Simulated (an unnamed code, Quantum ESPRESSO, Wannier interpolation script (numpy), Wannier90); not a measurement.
# free-standing triangular Pt monolayer, spacing 2.74 A: anomalous Hall and Nernst conductivities from Wannier functions, part 3 of 3

Wanted: a Wannier model of free-standing triangular Pt monolayer, spacing 2.74 A with spin–orbit coupling, checked against the run, and its Hall response.

Quantum ESPRESSO and Wannier90; PBE, plane waves, spinors with spin–orbit coupling; Wannier interpolation.

So far. Step 2 (Self-consistent run): The largest moment ends at 0.20 μB, far under the largest typed one.

**9. Interpolation on dense meshes**

Level of this step: Wannier interpolation of PBE plane-wave DFT on spinors with spin-orbit coupling, PseudoDojo norm-conserving fully relativistic potentials; rigid bands, intrinsic parts; majority spin along the axis (Wannier interpolation script (numpy)).

Now the model is summed over the zone. Several meshes show the convergence; the finer ones use the symmetry of the state to skip equivalent points.

A script takes Wannier90's subspace and gauge as they are, with no iterations of its own, and reads the exact spin matrices. Pairs of states closer than 0.02 eV are damped in the spin and orbital sums (the key broadening serves the optics alone). Meshes are rounded to multiples of the Wannier mesh, and the results are averaged over the point group, which imposes its zeros and equalities. The cell holds 14.0 Å along the normal, vacuum included. Logs give S/cm of that cell; tables and results give the sheet's conductance, and components with a current or field along the normal have no meaning. The axis is that of the majority spin, which the programs print as a positive magnetization.

Input file berry.in:

```
seed = w
model = wannier90
reduce_mesh = true
fermi_energy = -1.50493
temperature = 300
threads = 2
electrons = 10
moments = 0.000 0.000 0.198
meshes = 66 66 1  150 150 1  222 222 1
outer_window = -8.58 30.24
frozen_window = -8.58 1.5
broadening = 0.05
plane = -0.5 -0.5 -0.0  1 0 0  0 1 0
plane_points = 61
node_window = 0.2
node_mesh = 14
```

On the command line:

```console
> python berry.py berry.in
```

The log of the run:

```text
Wannier interpolation of Berry-phase quantities

 bands 81, functions 18, k-points 36 (6 6 1), neighbours 8
 states in the outer window: 58 to 80; frozen: 10 to 14
 subspace: Omega_I = 16.1663 A^2 [...]; least singular value of the projections 1.20e-01; [...]; share on the trial orbitals 0.9938
 total spread 26.9739 A^2
   n      centre (A)                     spread (A^2)
   1    0.0000    0.0000    7.0000     1.9711
   2    0.0000    0.0000    7.0000     1.9787
   3    0.0000    0.0000    7.0000     2.2687
   4    0.0000    0.0000    7.0000     2.2748
   5    0.0000    0.0000    7.0000     2.4618
   6    0.0000    0.0000    7.0000     2.4716
[...]
sums are averaged over 24 operations of the point group (12 with time reversal)
 Fermi level of the model for 10 electrons at 300 K: -1.5222 eV (-17 meV from the typed one)
 model ready after 3 s

 anomalous Hall conductivity at the Fermi level (S/cm)
   mesh            T = 0: yz          zx          xy    |  T: yz          zx          xy       seconds   points summed
   66   66    1          0.0         0.0      -320.8  |         0.0         0.0      -305.1       2.9      4356
  150  150    1          0.0         0.0      -311.6  |         0.0         0.0      -306.7       1.6      2340
  222  222    1          0.0         0.0      -323.1  |         0.0         0.0      -306.8       3.5      4788
 mesh 66 66 1: spin Hall z:xy x:yz y:zx     716.2       0.1       8.0; orbital    1074.6    -199.7    -332.9; Nernst   0.000   0.000  -0.858
 mesh 150 150 1: spin Hall z:xy x:yz y:zx     716.0       0.1       7.9; orbital    1075.3    -199.7    -329.5; Nernst   0.000   0.000  -0.791
 mesh 222 222 1: spin Hall z:xy x:yz y:zx     716.0       0.1       7.9; orbital    1074.7    -199.7    -329.9; Nernst   0.000   0.000  -0.802
 largest part removed by the averaging on the shifted mesh 66 66 1 (noise of model and mesh): ahc 0, shc 2, ohc 4

 at the Fermi level, T = 300 K: states below 10.000, density of states 2.244 /eV a cell
 anomalous Nernst conductivity yz zx xy (A/(m K)):     0.000     0.000    -0.802
 plasma energies xx yy zz (eV):    3.453    3.453    0.000
 spin moment of the model (muB):    0.000    0.000    0.175
 orbital moment about the atoms (muB):   0.0000   0.0000   0.0562
 spin Hall conductivity ((hbar/e) S/cm); rows current, columns field
   x         0.0        0.0        0.0
             0.0        0.0        0.1
             0.0       -7.9        0.0
   y         0.0        0.0       -0.1
             0.0        0.0        0.0
             7.9        0.0        0.0
   z         0.0      716.0        0.0
          -716.0        0.0        0.0
             0.0        0.0        0.0
 orbital (atom-centred) Hall conductivity ((hbar/e) S/cm); rows current, columns field
   x         0.0        0.0        0.0
             0.0        0.0     -199.7
             0.0      329.9        0.0
   y         0.0        0.0      199.7
             0.0        0.0        0.0
          -329.9        0.0        0.0
   z         0.0     1074.7        0.0
         -1074.7        0.0        0.0
             0.0        0.0        0.0
[...]
curvature map on 61 x 61 points: largest |Omega| x y z (A^2)        0.0        0.0       21.8

 touching points of neighbouring bands within 0.2 eV: 10 found (0 s; the search isn't exhaustive)
    k (fractional)              lower band  E-EF (eV)  Chern number
  -0.0592   0.4387   0.0000        9       0.081 line or unresolved
   0.4387  -0.0592   0.0000        9       0.081 line or unresolved
   0.4412   0.4415   0.0000        9      -0.091 line or unresolved
  -0.2727  -0.0592   0.0000       11       0.117 line or unresolved
  -0.0581  -0.2740   0.0000       11       0.119 line or unresolved
   0.0232   0.3762   0.0000        9       0.151 line or unresolved
   0.3762   0.0231   0.0000        9       0.151 line or unresolved
  -0.1884  -0.1334   0.0000       11       0.002 line or unresolved
  -0.1334  -0.1885   0.0000       11       0.002 line or unresolved
   0.1614   0.1595   0.0000       11      -0.010 line or unresolved

 done after 12 s
```

The job ended after 13 s (2 threads of Intel Xeon at 2.70GHz, shared host; peak memory 0.2 GiB).

The model follows the run's bands within 1.5 eV of the Fermi energy to 12 meV r.m.s. and 46 meV at worst, inside the 50 and 400 meV that were set as limits.

On the meshes from coarse to fine the Hall conductance at 300 K reads -1.102, -1.108 and -1.109 e²/h. The last step changes it by under 1 %, so at the Fermi energy the sum has settled for this model.

On the meshes from coarse to fine the spin Hall component z:xy at 300 K reads 2.588, 2.587 and 2.587 (hbar/e) e²/h. The last step changes it by under 1 %, so at the Fermi energy the sum has settled for this model.

T = 300 K, mesh [222, 222, 1]. Anomalous Hall conductivity, xy against shift of the Fermi energy, zero at the neutral filling:

```tsv
shift of the Fermi energy (eV)	anomalous Hall conductivity, xy (e²/h)
-1.50	-0.075
-1.40	0.068
-1.35	0.177
-1.25	0.272
-1.20	0.133
-1.10	-0.473
-1.00	-0.294
-0.95	0.008
-0.85	0.234
-0.75	0.228
-0.70	0.223
-0.60	0.295
-0.55	0.408
-0.45	0.984
-0.35	1.11
-0.30	0.679
-0.20	-0.228
-0.10	-1.07
-0.05	-1.23
0.00	-1.11
0.05	-0.844
0.10	-0.558
0.20	-0.11
0.30	0.051
0.35	0.023
0.45	-0.132
0.55	-0.227
0.60	-0.223
0.70	-0.146
0.75	-0.094
0.85	0.016
0.95	0.104
1.00	0.13
1.10	0.184
1.20	0.227
1.25	0.217
1.35	0.186
1.40	0.172
1.50	0.145
```

T = 300 K, mesh [222, 222, 1]. The anomalous Nernst conductivity, xy by shift of the Fermi energy, zero at the neutral filling:

```tsv
shift of the Fermi energy (eV)	anomalous Nernst conductivity, xy (nA/K)
-1.50	-0.298
-1.35	-0.582
-1.20	1.08
-1.05	-0.606
-0.95	-1.30
-0.80	0.015
-0.65	-0.206
-0.50	-1.59
-0.35	1.68
-0.20	2.53
-0.05	0.091
0.00	-1.12
0.05	-1.55
0.20	-0.9
0.35	0.291
0.50	0.272
0.65	-0.216
0.80	-0.314
0.95	-0.181
1.05	-0.146
1.20	-0.003
1.35	0.088
1.50	0.076
```

Bands and moments of 0 K. The anomalous Nernst conductivity, xy by T:

```tsv
T (K)	anomalous Nernst conductivity, xy (nA/K)
50	-0.253
100	-0.55
150	-0.777
200	-0.945
300	-1.12
400	-1.14
500	-1.05
```

T = 300 K, mesh [222, 222, 1]. Table of spin Hall conductivity, z:xy by shift of the Fermi energy, zero at the neutral filling:

shift of the Fermi energy (eV), spin Hall conductivity, z:xy ((hbar/e) e²/h) and a bar from the least value:
```
    -1.50      -0.10 #
    -1.35       0.00 #
    -1.20       0.02 ##
    -1.05      -0.19 
    -0.95       0.24 ###
    -0.80       1.15 ##########
    -0.65       1.96 #################
    -0.50       2.89 ########################
    -0.35       3.70 ##############################
    -0.20       3.57 #############################
    -0.05       2.83 #######################
     0.00       2.59 #####################
     0.05       2.36 ####################
     0.20       1.83 ################
     0.35       1.54 #############
     0.50       1.47 #############
     0.65       1.56 #############
     0.80       1.61 ##############
     0.95       1.53 #############
     1.05       1.44 #############
     1.20       1.24 ###########
     1.35       1.01 #########
     1.50       0.83 ########
```

The orbital current is built from atom-centred L of all projected shells; its size, and at times its sign, hang on that choice and on the model.

T = 300 K, mesh [222, 222, 1]. Table of orbital Hall conductivity, z:xy by shift of the Fermi energy, zero at the neutral filling:

```tsv
shift of the Fermi energy (eV)	orbital Hall conductivity, z:xy ((hbar/e) e²/h)
-1.50	3.24
-1.35	3.31
-1.20	3.84
-1.05	3.90
-0.95	3.84
-0.80	4.01
-0.65	4.14
-0.50	4.14
-0.35	3.96
-0.20	3.94
-0.05	3.98
0.00	3.88
0.05	3.72
0.20	3.12
0.35	2.52
0.50	1.91
0.65	1.11
0.80	0.127
0.95	-0.85
1.05	-1.40
1.20	-1.77
1.35	-1.72
1.50	-1.59
```

Sign(Ω) log10(1 + |Ω|/Å²), Ω along z of the filled states over k along [1.0, 0.0, 0.0] and k along [0.0, 1.0, 0.0].

Ten even steps from '0' (-0.48) to '9' (1.07), each cell a mean:
```
335333333333443345333333333443
445633333333365445333333333345
357974433333459864333333333333
334697788888877853333333333333
333472487333674364333333333333
333379643332333588533333333333
333378431100001236763333333333
333376331022232112357433333333
333377330033443320133853333342
544479631034311233113697445555
347882631133203113311354688533
335886453113311302331136288743
555544796311332113430136974445
243333358331023344330033773333
333333334753211232220133673333
333333333367632100001134873333
333333333335885333233346973333
333333333333463476333784274333
333333333333358778888887796433
333333333333468954333334479753
543333333333544563333333336544
344333333333543344333333333533
```
Columns: k along [1.0, 0.0, 0.0] from -0.5 to 0.5; rows upwards: k along [0.0, 1.0, 0.0] from -0.5 to 0.5.

**10. Spin Hall conductivity by postw90**

postw90 gives one component by its own formula, as a check of size and sign.

Input file w.win:

```
(the same file with)
berry = true
berry_task = shc
shc_method = qiao
berry_kmesh = 66 66 1
shc_alpha = 1
shc_beta = 2
shc_gamma = 3
kubo_adpt_smr = false
kubo_smr_fixed_en_width = 0.05
fermi_energy_min = -2.5049
fermi_energy_max = -0.5049
fermi_energy_step = 0.1
```

On the command line:

```console
> OMP_NUM_THREADS=1 mpirun -n 2 postw90.x w > shc.out
```

The log of the run:

```text
[excerpt: banners, tables of k-points and intermediate centres left out]
                                    SYSTEM
                                    ------
                              Lattice Vectors (Ang)
                    a_1     2.740000   0.000000   0.000000
                    a_2    -1.370000   2.372910   0.000000
                    a_3     0.000000   0.000000  14.000000
                   Unit Cell Volume:      91.02483  (Ang^3)
                        Reciprocal-Space Vectors (Ang^-1)
                    b_1     2.293133   1.323941  -0.000000
                    b_2     0.000000   2.647882   0.000000
                    b_3     0.000000  -0.000000   0.448799
 *----------------------------------------------------------------------------*
 |   Site       Fractional Coordinate          Cartesian Coordinate (Ang)     |
 +----------------------------------------------------------------------------+
 | pt   1   0.00000   0.00000   0.50000   |    0.00000   0.00000   7.00000    |
 *----------------------------------------------------------------------------*
 *-------------------------------- POSTW90 -----------------------------------*
 |  Number of Wannier Functions               :                18             |
 |  Number of electrons per state             :                 1             |
 |  Scissor shift applied to conduction bands :             0.000             |
 |  Number of valence bands                   :       not defined             |
 |  Fermi energy     :      21 steps from   -2.505 to   -0.505 eV             |
 |  Output verbosity (1=low, 5=high)          :                 1             |
 |  Timing Level (1=low, 5=high)              :                 1             |
 |  Optimisation (0=memory, 3=speed)          :                 3             |
[... cut ...]
 | Completeness relation is fully satisfied [Eq. (B1), PRB 56, 12847 (1997)]  |
 +----------------------------------------------------------------------------+
 |                  b_k Vectors (Ang^-1) and Weights (Ang^2)                  |
 |                  ----------------------------------------                  |
 |            No.         b_k(x)      b_k(y)      b_k(z)        w_b           |
 |            ---        --------------------------------     --------        |
 +----------------------------------------------------------------------------+
 |                           b_k Directions (Ang^-1)                          |
 |                           -----------------------                          |
 |            No.           x           y           z                         |
 |            ---        --------------------------------                     |
 +----------------------------------------------------------------------------+
 Reading restart information from file w.chk :
 written on   at 20:06:13 ... done
 Reading overlaps from w.mmn in get_AA_R
 Computed and read Wannier centres different. This can happen for guiding_centres=T
 Reading spin matrices from w.spn in get_SS_R : Created
 Reading spin matrices from w.spn in get_SHC_R : Created
 Reading overlaps from w.mmn in get_SHC_R
 Properties calculated in module  b e r r y
   * Spin Hall Conductivity
     Qiao's SHC (Phys.Rev.B 98.214402)
     Fermi energy scan
 Calculation started
 Interpolation grid: 66 66 1
 Using fixed smearing
       fixed smearing width    0.050 eV
 Output data files related to Spin Hall conductivity:
   * w-shc-fermiscan.dat
 All done: postw90 exiting
```

T = 0 K, mesh [66, 66, 1]. Spin Hall conductivity, z:xy against shift of the Fermi energy, zero at the Fermi energy typed for the model:

```tsv
shift of the Fermi energy (eV)	spin Hall conductivity, z:xy ((hbar/e) e²/h)
-1.000	0.117
-0.900	0.757
-0.800	1.31
-0.700	1.86
-0.600	2.28
-0.500	3.09
-0.400	3.81
-0.300	3.93
-0.200	3.66
-0.100	3.02
0.000	2.47
0.100	2.09
0.200	1.76
0.300	1.40
0.400	1.45
0.500	1.35
0.600	1.37
0.700	1.47
0.800	1.37
0.900	1.39
1.000	1.42
```

The scan is centred on the Fermi energy typed for the model. At zero temperature and on this coarse mesh it is a rough check: at zero shift it gives 2.469 against 2.587 from the script's dense sum, whose Fermi energy is moved by -17 meV.

**11. A check by hand**

The log gives -306.8 S/cm for a cell 14.00 Å high. A sheet's conductance is that value times the height: -306.8 S/cm × 14.00×10⁻⁸ cm = -4.295×10⁻⁵ S. One quantum is e²/h = 3.874×10⁻⁵ S, so the sheet carries -1.109 e²/h, whatever the vacuum.

**12. Results**

```
state                                                     : ferromagnetic
anomalous Hall conductivity at 300 K, σ_xy                : -1.109 e²/h
anomalous Nernst conductivity at 300 K, α_xy              : -1.12 nA/K
spin Hall conductivity z:xy (spin:current,field) at 300 K : 2.587 (hbar/e) e²/h
Wannier functions                                         : 18, miss along the path 12 meV r.m.s. near the Fermi energy
```

At 300 K the intrinsic Hall conductivity of the sheet is -1.11 e²/h. The spin Hall conductivity z:xy is 2.59 (hbar/e) e²/h. Within ±1.0 eV this spin Hall component is largest in size, about 3.8, with the Fermi energy shifted by -0.30 eV; away from zero shift the mesh wasn't checked. A shift of the Fermi energy by ±0.1 eV moves the largest component between -1.23 and -0.558 e²/h, so doping, disorder or another functional can change it much. The curvature on the map reaches about 22 Å². In the results only the spin Hall component with the spin along the moments is given; where spin–orbit splittings are small, it also hangs on the damping of close pairs (0.02 eV here). Only the intrinsic part is computed; wherever there are carriers, scattering adds side-jump and skew parts of either sign. The moments ended far under the typed ones, so the state and its Hall response may hang strongly on the settings. The atoms were not relaxed.

[Logs and program files are shortened in this print: banners, set-up blocks, solver, clock and traceback lines can be left out without a mark of their own.]

[Logs are printed without paths, hosts, clocks, repeated set-up lines and the standing remarks that a program may print on its own settings, such as how far it seeks lower states.]

[Hosts, paths, dates, database ids (printed as entryN), source tags and the programs' standing remarks are cut or masked in the printed files.]

[Where a cell is said to come from a database of computed structures, the database is the Materials Project.]

[Lattice constants of own cells that a recipe calls measured were typed without a cited source.]

[This study's Quantum ESPRESSO runs used version 7.5.]
